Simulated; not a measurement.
# GeCl2 (model cell, started as rutile): following an unstable mode, part 2 of 2

Wanted: the energy along a soft mode of GeCl2 (model cell, started as rutile) and the structure at the end.

DFT r2SCAN, scalar-relativistic, plane waves, PAW.

So far. Step 4 (The mode frozen in, largest atomic shift 0.22 Å): The run ends at a pressure of 1.02 GPa, with forces up to 0.24 eV/Å. Step 5 (Energy along the mode, all amplitudes (two of the runs …): The lowest of the steps tried is at 0.22 Å, 8.58 meV/atom below the parent; the bottom of the well need not coincide with a step.

The structure was built from a prototype and need not be the compound's stable phase.

### Step 6. Relaxation from the frozen mode

Starting from the lowest point found, all atoms and the cell are let go, so that strain and other modes of the same symmetry can join in.

The input, input.yaml:

```yaml
crystal:
  lattice:
    - [6.3207850091, 0.0, 0.0]
    - [0.0, 6.3207850091, 0.0]
    - [0.0, 0.0, 7.8904741693]
  atoms:
    - { symbol: Ge, position: [-0.0199643168, 0.0199643168, 0.0] }
    - { symbol: Ge, position: [0.0199643168, -0.0199643168, 0.5] }
    - { symbol: Ge, position: [0.5, 0.5, 0.25] }
    - { symbol: Ge, position: [0.5, 0.5, 0.75] }
    - { symbol: Cl, position: [0.2912939016, 0.3059939186, 0.0] }
    - { symbol: Cl, position: [0.3059939186, 0.2912939016, 0.5] }
    - { symbol: Cl, position: [0.6940060814, 0.7087060984, 0.0] }
    - { symbol: Cl, position: [0.7087060984, 0.6940060814, 0.5] }
    - { symbol: Cl, position: [0.7986439101, 0.2013560899, 0.2221182789] }
    - { symbol: Cl, position: [0.7986439101, 0.2013560899, 0.7778817211] }
    - { symbol: Cl, position: [0.2013560899, 0.7986439101, 0.2778817211] }
    - { symbol: Cl, position: [0.2013560899, 0.7986439101, 0.7221182789] }
kpoints:
  mp_grid: { grid: [4, 4, 4] }
hamiltonian:
  xc: r2scan
scf:
  occupations: { method: fixed }
output:
  forces: true
  stress: true
  eigenvalues: true
relax:
  adjacent_minimum: "off"
  f_tol: 0.002
  max_steps: 120
  cell: { stress_tol: 0.03 }
```

Run with:

```bash
dft run input.yaml --threads 8 --pin off --max-ram 14336MiB --backend cpu --events-out ev --progress --plain --runs-dir out
```

Numbers of over 12 decimals in the logs are rounded to 6 here.

Output:

```text
[...]
Crystal: 12 atoms, lattice volume = 315.243 Å³
Basis set: ecut = 500 eV, 8073 PW (Γ), exchange–correlation on 192×192×240 points (64 copies of the dense FFT grid, shifted against one another)
Bands: 68, of which v1, the nominal top of the filled ones, is band 56 counted from 1 (55 counted from 0)
Symmetry: 8 space group operations
[...]
k-points: 21 of 64
[...]
SCF iter   1: F=—  HF=-25889.493602 eV  |F-HF|=—  |Δ(HF+E_count)|=         —  Δρ=4.92e-3  dr2=4.22e-2  dr2_τ=2.02e-2  ethr=1.77e-3  ⟨swp⟩=5.0  Hψ=4684  notcnv=0  defer=203
[...]
SCF iter   7: F=-25889.535725 eV  HF=-25889.535725 eV  |F-HF|=1.54e-8  |Δ(HF+E_count)|=   3.12e-7  Δρ=3.32e-6  dr2=4.80e-8  dr2_τ=1.86e-9  ethr=8.93e-11  ⟨swp⟩=11.9  Hψ=6878  notcnv=0
SCF 1 converged in 7 iterations: F = -25889.535725 eV  dr2 = 4.80e-8
[...]
relax step   1: F+E_penalty+E_count = -25889.53572486 eV  Δ(F+E_penalty+E_count) = +0.000e0 eV  max|allowed force component| = 1.569e-1 eV/Å  Δτ_max = 0.0000 Å  P = +1.018 GPa  Ω = 315.243 Å³  (7 SCF iters, dr2 threshold 1.00e-7 eV, accepted)
Crystal: 12 atoms, lattice volume = 329.402 Å³
Basis set: ecut = 500 eV, 8385 PW (Γ), exchange–correlation on 192×192×240 points (64 copies of the dense FFT grid, shifted against one another)
[...]
iter 1 solved again at ethr=1.96e-4 eV; its pass at ethr=3.10e-3 eV (dr2=2.19e-1 eV) is discarded
[...]
SCF iter   7: F=-25889.629723 eV  HF=-25889.629722 eV  |F-HF|=4.94e-7  |Δ(HF+E_count)|=   2.73e-6  Δρ=1.07e-5  dr2=5.93e-7  dr2_τ=1.64e-8  ethr=1.07e-9  ⟨swp⟩=10.8  Hψ=6957  notcnv=0
SCF 2 converged in 7 iterations: F = -25889.629723 eV  dr2 = 5.93e-7
[...]
relax step   2: F+E_penalty+E_count = -25889.62972271 eV  Δ(F+E_penalty+E_count) = -9.400e-2 eV  max|allowed force component| = 1.647e-1 eV/Å  Δτ_max = 0.1427 Å  P = -0.306 GPa  Ω = 329.402 Å³  energy of the carried Pulay correction = -1.928e-3 eV  (7 SCF iters, dr2 threshold 1.20e-6 eV, accepted)
Crystal: 12 atoms, lattice volume = 327.939 Å³
Basis set: ecut = 500 eV, 8373 PW (Γ), exchange–correlation on 192×192×240 points (64 copies of the dense FFT grid, shifted against one another)
[...]
SCF iter   5: F=-25889.637147 eV  HF=-25889.637147 eV  |F-HF|=6.69e-8  |Δ(HF+E_count)|=   6.03e-7  Δρ=7.71e-6  dr2=2.53e-7  dr2_τ=9.09e-9  ethr=1.07e-9  ⟨swp⟩=9.2  Hψ=6407  notcnv=0
SCF 3 converged in 5 iterations: F = -25889.637147 eV  dr2 = 2.53e-7
relax step   3: F+E_penalty+E_count = -25889.63714731 eV  Δ(F+E_penalty+E_count) = -7.425e-3 eV  max|allowed force component| = 1.159e-1 eV/Å  Δτ_max = 0.0122 Å  P = -0.144 GPa  Ω = 327.939 Å³  energy of the carried Pulay correction = -1.733e-3 eV  (5 SCF iters, dr2 threshold 1.20e-6 eV, accepted)
[...]
relax step   4: F+E_penalty+E_count = -25889.64635315 eV  Δ(F+E_penalty+E_count) = -9.206e-3 eV  max|allowed force component| = 2.365e-2 eV/Å  Δτ_max = 0.0328 Å  P = +0.022 GPa  Ω = 329.808 Å³  energy of the carried Pulay correction = -1.982e-3 eV  (6 SCF iters, dr2 threshold 8.40e-7 eV, accepted)
[...]
relax step   5: F+E_penalty+E_count = -25889.64781054 eV  Δ(F+E_penalty+E_count) = -1.457e-3 eV  max|allowed force component| = 8.190e-3 eV/Å  Δτ_max = 0.0206 Å  P = +0.014 GPa  Ω = 330.556 Å³  energy of the carried Pulay correction = -2.082e-3 eV  (7 SCF iters, dr2 threshold 3.50e-8 eV, accepted)
[...]
relax step   6: F+E_penalty+E_count = -25889.64798462 eV  Δ(F+E_penalty+E_count) = -1.741e-4 eV  max|allowed force component| = 2.309e-3 eV/Å  Δτ_max = 0.0070 Å  P = +0.008 GPa  Ω = 330.869 Å³  energy of the carried Pulay correction = -2.123e-3 eV  (7 SCF iters, dr2 threshold 4.19e-9 eV, accepted)
[...]
relax step   7: F+E_penalty+E_count = -25889.64797500 eV  Δ(F+E_penalty+E_count) = +9.621e-6 eV  max|allowed force component| = 3.362e-4 eV/Å  Δτ_max = 0.0010 Å  P = -0.001 GPa  Ω = 331.032 Å³  energy of the carried Pulay correction = -2.145e-3 eV  (6 SCF iters, dr2 threshold 3.33e-10 eV, accepted)
[...]
SCF iter   6: F=-25889.650290 eV  HF=-25889.650290 eV  |F-HF|=7.28e-12  |Δ(HF+E_count)|=  9.82e-11  Δρ=6.28e-8  dr2=2.08e-11  dr2_τ=1.54e-12  ethr=1.00e-12  ⟨swp⟩=11.1  Hψ=6994  notcnv=0
SCF 8 converged in 6 iterations: F = -25889.650290 eV  dr2 = 2.08e-11
relax step   8: F+E_penalty+E_count = -25889.65028966 eV  Δ(F+E_penalty+E_count) = -2.315e-3 eV  max|allowed force component| = 2.482e-4 eV/Å  Δτ_max = 0.0000 Å  P = +0.001 GPa  Ω = 331.032 Å³  stress off target by 1.91e-3 GPa  SCF on the basis re-selected at this cell (its energy is not comparable with the rows above)  (6 SCF iters)
basis re-selected at this cell: Δ(F+E_penalty+E_count) = -2.315e-3 eV, ΔP = +0.002 GPa vs the last step (what re-selecting the basis moved, of the pressure what is left beyond the Pulay correction that the steps carried, after the strain that the cell walked since its last selection, with what the two solves' SCF thresholds leave and, on support functions, any second-order correction that the steps lacked; it is no m [...]
SCF converged after 6 iterations
Free energy (F): -25889.650290 eV
[...]
Internal energy: -25889.650290 eV  (E = F + TS)
E sigma→0 (E₀):  -25889.650290 eV
Fermi energy:    2.736305 eV
[...]
--- Forces (eV/Å), atoms counted from 1 ---
  atom   1  Ge    -0.00000093     0.00000093     0.00000000
  atom   2  Ge     0.00000093    -0.00000093     0.00000000
  atom   3  Ge     0.00000000     0.00000000     0.00000000
  atom   4  Ge     0.00000000     0.00000000    -0.00000000
  atom   5  Cl     0.00004691     0.00004532     0.00000000
  atom   6  Cl     0.00004532     0.00004691     0.00000000
  atom   7  Cl    -0.00004532    -0.00004691     0.00000000
  atom   8  Cl    -0.00004691    -0.00004532     0.00000000
  atom   9  Cl    -0.00024822     0.00024822     0.00002426
  atom  10  Cl    -0.00024822     0.00024822    -0.00002426
  atom  11  Cl     0.00024822    -0.00024822    -0.00002426
  atom  12  Cl     0.00024822    -0.00024822     0.00002426
  max |Σ_I F_I| component: 6.94e-18 eV/Å
--- Stress (GPa, compression-positive) ---
        0.001605      -0.000306       0.000000
       -0.000306       0.001605       0.000000
        0.000000       0.000000       0.001053
  P = ⅓ Tr σ = 0.0014 GPa (0.014 kbar)
--- Band table (eV; the first three rows and the last of 21) ---
  k-point 0: bands = [... 52 lower, 1.0634, 1.5568, 1.9845, 2.6862, 5.1274, 5.7501, 5.7820, 6.8737, ... 8 higher]
  k-point 1: bands = [... 52 lower, 1.0099, 1.3088, 2.3220, 2.7363, 5.5208, 5.7801, 5.8882, 6.8307, ... 8 higher]
  k-point 2: bands = [... 52 lower, 1.0134, 1.0134, 2.6701, 2.6701, 5.8853, 5.8853, 6.3065, 6.3065, ... 8 higher]
  k-point 20: bands = [... 52 lower, 1.4979, 1.4979, 1.7082, 1.7082, 6.4491, 6.4491, 6.6507, 6.6507, ... 8 higher]
--- Relaxed structure (7 steps of the walk, 7 accepted, 1 SCFs on fresh bases) ---
  F+E_penalty+E_count = -25889.65028966 eV   max|allowed force component| = 2.482e-4 eV/Å   (the final SCF, on the basis selected at the relaxed cell)
  cell:  # Å, volume = 331.0324 Å³
    - [6.430334, -0.109007, 0.0]
    - [-0.109007, 6.430334, 0.0]
    - [0.0, 0.0, 8.008078]
  atoms:
    - { symbol: Ge, position: [-0.041400, 0.041400, 0] }
    - { symbol: Ge, position: [0.041400, -0.041400, 0.5] }
    - { symbol: Ge, position: [0.5, 0.5, 0.25] }
    - { symbol: Ge, position: [0.5, 0.5, 0.75] }
    - { symbol: Cl, position: [0.277605, 0.329235, 0] }
    - { symbol: Cl, position: [0.329235, 0.277605, 0.5] }
    - { symbol: Cl, position: [0.670765, 0.722395, 0] }
    - { symbol: Cl, position: [0.722395, 0.670765, 0.5] }
    - { symbol: Cl, position: [0.789471, 0.210529, 0.220689] }
    - { symbol: Cl, position: [0.789471, 0.210529, 0.779311] }
    - { symbol: Cl, position: [0.210529, 0.789471, 0.279311] }
    - { symbol: Cl, position: [0.210529, 0.789471, 0.720689] }
```

It took 1.9 min on 8 threads of Arm Neoverse N1, shared host; peak memory 2.3 GiB; 15 min of CPU time.

The steps of the relaxation:

```
step  energy less that of the first step (eV)  largest force component (eV/Å)  pressure (GPa)  volume (Å³)
   1                                   0.0000                          0.1569            1.02       315.24
   2                                  -0.0940                          0.1647           -0.31       329.40
   3                                  -0.1014                          0.1159           -0.14       327.94
   4                                  -0.1106                          0.0237            0.02       329.81
   5                                  -0.1121                          0.0082            0.01       330.56
   6                                  -0.1123                          0.0023            0.01       330.87
   7                                  -0.1122                          0.0003            0.00       331.03
  8*                                  -0.1146                          0.0002            0.00       331.03
```

Relaxation steps marked * repeat the geometry before them on a plane-wave basis chosen anew for their cell, so energy and pressure can jump there.

The run keeps the 8 symmetry operations that it works with, so distortions that break them were not tested.

| conventional cell, symmetrised | before | after | change |
| --- | --- | --- | --- |
| a (Å) | 8.939 | 8.940 | +0.0 % |
| b (Å) | 8.939 | 9.248 | +3.5 % |
| c (Å) | 7.890 | 8.008 | +1.5 % |
| volume (Å³/atom) | 26.27 | 27.59 | +5.0 % |

The atoms that moved most (Å, as changes of fractional coordinates times the final cell):

```
atom      dx      dy      dz  length
 Ge1  -0.140   0.140   0.000   0.198
 Ge2   0.140  -0.140   0.000   0.198
 Cl6   0.151  -0.091   0.000   0.176
 Cl5  -0.091   0.151   0.000   0.176
 Cl7  -0.151   0.091   0.000   0.176
 Cl8   0.091  -0.151   0.000   0.176
 Cl9  -0.060   0.060  -0.011   0.086
Cl11   0.060  -0.060   0.011   0.086
```

The relaxed structure:

```xyz
12
Lattice="6.4303 -0.1090 0.0000 -0.1090 6.4303 0.0000 0.0000 0.0000 8.0081" Properties=species:S:1:pos:R:3 pbc="T T T"
Ge   -0.2707    0.2707    0.0000
Ge    0.2707   -0.2707    4.0040
Ge    3.1607    3.1607    2.0020
Ge    3.1607    3.1607    6.0061
Cl    1.7492    2.0868    0.0000
Cl    2.0868    1.7492    4.0040
Cl    4.2345    4.5721    0.0000
Cl    4.5721    4.2345    4.0040
Cl    5.0536    1.2677    1.7673
Cl    5.0536    1.2677    6.2408
Cl    1.2677    5.0536    2.2367
Cl    1.2677    5.0536    5.7713
```

Numbers from this step:

| Quantity | Value |
| --- | --- |
| pressure | 0.001421 GPa |
| gap on the k-mesh | 2.273 eV |
| volume per atom | 27.59 Å³ |

The distorted start has space group Cmcm; the relaxation ends in Cmcm.

### Step 7. Results

| Quantity | Value |
| --- | --- |
| unstable mode of the parent | q = (0, 0, -0.5), 105i cm⁻¹ |
| depth at the lowest point sampled | 8.58 meV/atom |
| largest atomic shift at that point | 0.22 Å |
| space group reached (within 0.01 Å) | Cmcm |
| energy gained over the parent (first relaxation, on the mesh of the frozen mode) | 18.1 meV/atom |
| volume per atom, phase reached | 27.6 Å³ |
| gap on the k-mesh, phase reached | 2.27 eV |

Along this mode the structure falls into Cmcm, 18.1 meV/atom below the parent. At the parent's cell the well is 8.584 meV/atom deep on the steps tried, with its lowest point at a shift of 0.22 Å. Relaxing atoms and cell changes the gain by +9.55 meV/atom against the lowest step (energies at zero smearing). The modes of the phase reached were not computed on this path. Of the 6 patterns followed to their end from this parent, this one ends 34.3 meV/atom above the lowest, P4_12_12. Each path keeps the symmetry of its pattern, so a lower phase may lie along a pattern not tried. The q mesh is too sparse to interpolate, so only the solved wavevectors are given. The program warns that the interpolation holds no quadrupole term, so branches close to Γ can be off in this crystal. The starting cell was built on a prototype and not taken from a measurement, so the phase need not exist.

[Logs are printed without paths, hosts, clocks, repeated set-up lines and the standing remarks that a program may print on its own settings, such as how far it seeks lower states.]

[Hosts, paths, dates, database ids (printed as entryN), source tags and the programs' standing remarks are cut or masked in the printed files.]
